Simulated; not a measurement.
An input for the program (TeWS (2H monolayer (Janus))):

```yaml
crystal:
  lattice:
    - [3.3167093228, 0.0, 0.0]
    - [-1.6583546614, 2.8723545305, 0.0]
    - [0.0, 0.0, 30.0]
  atoms:
    - { symbol: W, position: [0.3333333333, 0.6666666667, 0.5071411286] }
    - { symbol: S, position: [0.6666666667, 0.3333333333, 0.5563709437] }
    - { symbol: Te, position: [0.6666666667, 0.3333333333, 0.4436290563] }
  periodic: [true, true, false]
kpoints:
  mp_grid: { grid: [6, 6, 1] }
  band_path:
    path:
      - [0.0, 0.0, 0.0]
      - [0.5, 0.0, 0.0]
      - [0.3333333333, 0.3333333333, 0.0]
      - [0.2, 0.2, 0.0]
    npoints: 1
hamiltonian:
  xc: hse06
  pseudopotentials: { kind: paw, paw: { folder: soft_1 } }
scf:
  occupations: { method: fixed }
  n_extra_bands: 5
  convergence: { dr2_threshold: 1.0e-10 }
output:
  eigenvalues: true
```

```sh
dft run input.yaml --threads 4 --pin off --max-ram 17510MiB --backend cpu --events-out ev --progress --plain --runs-dir out
```

**Question.** Estimate wall time and host memory on 4 threads of Arm Neoverse V2, shared host.

It took 52 s; on shared hardware allow 26 s to 1.7 min. Peak host memory was 3.9 GiB. The sizes that set the cost: 5657 plane waves a state, 7 irreducible k points and 27 SCF cycles.

Exact exchange couples every pair of k points and filled bands, so it costs far more than a semilocal run.

[Paths, hosts, dates, memory and timing lines, banners, echoed tables and standing remarks are left out of the program output.]

[Logs are printed without paths, hosts, clocks, repeated set-up lines and the standing remarks that a program may print on its own settings, such as how far it seeks lower states.]

[Runs of the session that timed out or met a known fault of the program may be left out.]

[Cells called generated may have been cut or substituted from an entry of the Crystallography Open Database or the Materials Project.]

[Hosts, paths, dates, database ids (printed as entryN), source tags and the programs' standing remarks are cut or masked in the printed files.]
